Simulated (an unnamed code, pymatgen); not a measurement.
## CaMg6Sc, a series: strain component yz (engineering shear)

```cif
data_sample
_cell_length_a 9.38156
_cell_length_b 9.38755
_cell_length_c 4.52019
_cell_angle_alpha 90.0000
_cell_angle_beta 90.0000
_cell_angle_gamma 90.0000
_space_group_name_H-M_alt 'Cmmm'
_space_group_IT_number 65
loop_
_space_group_symop_operation_xyz
  'x,y,z'
  '-x,-y,-z'
  '-x,-y,z'
  'x,y,-z'
  'x,-y,-z'
  '-x,y,z'
  '-x,y,-z'
  'x,-y,z'
  'x+1/2,y+1/2,z'
  '-x+1/2,-y+1/2,-z'
  '-x+1/2,-y+1/2,z'
  'x+1/2,y+1/2,-z'
  'x+1/2,-y+1/2,-z'
  '-x+1/2,y+1/2,z'
  '-x+1/2,y+1/2,-z'
  'x+1/2,-y+1/2,z'
loop_
_atom_site_label
_atom_site_type_symbol
_atom_site_fract_x
_atom_site_fract_y
_atom_site_fract_z
_atom_site_occupancy
  Sc1 Sc 0.000000 0.000000 0.500000 1
  Ca1 Ca 0.500000 0.000000 0.500000 1
  Mg1 Mg 0.76265 0.000000 0.000000 1
  Mg2 Mg 0.500000 0.73733 0.000000 1
  Mg3 Mg 0.250000 0.750000 0.500000 1
```

A made-up structure: cell and coordinates come from a r2SCAN relaxation of a made-up starting structure.

The pattern is calculated, not measured: kinematic powder X-ray diffraction, neutral independent atoms without anomalous dispersion, Lorentz-polarisation factor of an unpolarised beam without monochromator (pymatgen; isotropic B of 1.36 Å² (Sc), 1.96 Å² (Ca) and 2.28 Å² (Mg)).

Radiation: Cu Kα (mean) X-rays, λ = 1.54184 Å; lines of intensity 0.1 or more. The frame has x along a, y in the ab plane and z along c*. The series: strain component yz (engineering shear), fractional coordinates held.

Lines within 0.002° are merged and each list is scaled to its strongest, cut at its first lines and, in the strained lists, at 1. Unstrained pattern:

```tsv
2θ (°)	d (Å)	I	hkl
13.343	6.6359	1.2	110
18.907	4.6938	3.0	020
18.919	4.6908	3.0	200
19.640	4.5202	2.6	001
23.818	3.7358	0.1	111
26.871	3.3179	2.5	220
27.393	3.2559	2.1	021
27.401	3.2549	2.1	201
33.503	2.6747	100.0	221
```

Strain +0.01: cell a = 9.3816 Å, b = 9.3877 Å, c = 4.5202 Å, α = 89.43°, β = 90.00°, γ = 90.00°; space group C2/m.

```csv
2θ (°),I,hkl
13.343,2.3,110
18.907,5.9,020
18.919,5.9,200
19.640,5.2,001
26.871,4.9,220
27.254,2.1,021
27.402,4.2,201
27.533,2.0,0 2 -1
33.388,100.0,221
33.620,97.9,2 2 -1
```

Strain +0.03: cell a = 9.3816 Å, b = 9.3886 Å, c = 4.5207 Å, α = 88.28°, β = 90.00°, γ = 90.00°; space group C2/m.

```csv
2θ (°),I,hkl
13.345,2.3,110
18.913,5.8,020
18.919,5.8,200
19.646,5.1,001
26.875,4.8,220
26.981,2.1,021
27.406,4.1,201
27.818,1.9,0 2 -1
33.161,100.0,221
33.859,93.8,2 2 -1
```

At strain +0.03, 221 at 33.503° splits into 33.161° (221) and 33.859° (2 2 -1); 020 at 18.907° hardly moves; 200 at 18.919° hardly moves; 001 at 19.640° hardly moves. The symmetry falls from Cmmm to C2/m. A line shifts by Δ(2θ) = −2 tan θ Δd/d, more at high angle for equal Δd/d.

Measured cost of this study's runs, whether or not they are used above (CaMg6Sc), all on 4 threads of Arm Neoverse V2, shared host:

| program | run | level | atoms | k-mesh | cutoff | runs | wall time |
| --- | --- | --- | --- | --- | --- | --- | --- |
| pymatgen | X-ray powder pattern | – | – | – | – | 2 | 1.2 s each |
| unnamed code | cell relaxation | r2SCAN | 8 | 5×5×5 | 500 eV | 1 | 4.1 min |

[Logs are printed without paths, hosts, clocks, repeated set-up lines and the standing remarks that a program may print on its own settings, such as how far it seeks lower states.]

[A formula made up here can match a known compound.]
